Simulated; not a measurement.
### Localised basis functions on random alloy of the diamond Si-C (dilute carbon) line, x = 0.0625 (64 atoms)

The cell holds 64 atoms: 4 C and 60 Si. Cell: a = 10.699 Å, b = 10.699 Å, c = 10.699 Å, α = 90.0°, β = 90.0°, γ = 90.0°. It derives from Si (diamond Si-C (dilute carbon)) and C, repeated 2×2×2. diamond Si-C (dilute carbon): 64 atoms, 4 of 64 Si sites given to C at random, cell and internal coordinates interpolated linearly between the end members (Vegard's rule); not relaxed, displaced by a Gaussian of 0.02 A. Lattice constants are starting values near those of PBE.

| Quantity | Value |
| --- | --- |
| method | Kohn-Sham DFT, PBE, PAW (set soft_2), plane waves (and 3 further levels or steps) |
| program | unnamed code |
| settings of one run | cutoff 420 eV, 1×1×1 k-mesh, Gaussian occupations, smearing width 0.05 eV, threads 4, repeats 1×1×1, PAW set soft 2 |
| cost | 11 runs, 9.7 min in all on 4 threads of Arm Neoverse V1, shared host (the runs of this entry) |
| notes | One k-point samples the zone, so gaps and level spacings can miss the band edges. The geometry was built by rule, was displaced at random and isn’t relaxed at this level: its force components are 0.79 eV/Å r.m.s. The host structure and its lattice constant were typed by rule, without a check against the phase diagram. Only the Γ point is sampled, in a cell whose shortest periodic width is 11 Å. |
| free energy per atom | -611.4239 eV/atom |
| density | 2.35 g/cm³ |
| pressure | 2.82 GPa |
| r.m.s. force component | 0.7923 eV/Å |
| spacing of highest filled and lowest empty level | 0.3223 eV |
| wall time of the 11 DFT runs | 9.7 min |

Against plane waves at 750 eV, the forces differ by 0.088 meV/Å (0.011 %) with support functions medium, and by 0.007 meV/Å in the closest run (support functions high). At 64 atoms the fastest of the runs at a preset level, support functions low, takes 4.3 times the time of plane waves, in 10 SCF cycles against 7.

[Hosts, paths, dates, database ids (printed as entryN), source tags and the programs' standing remarks are cut or masked in the printed files.]
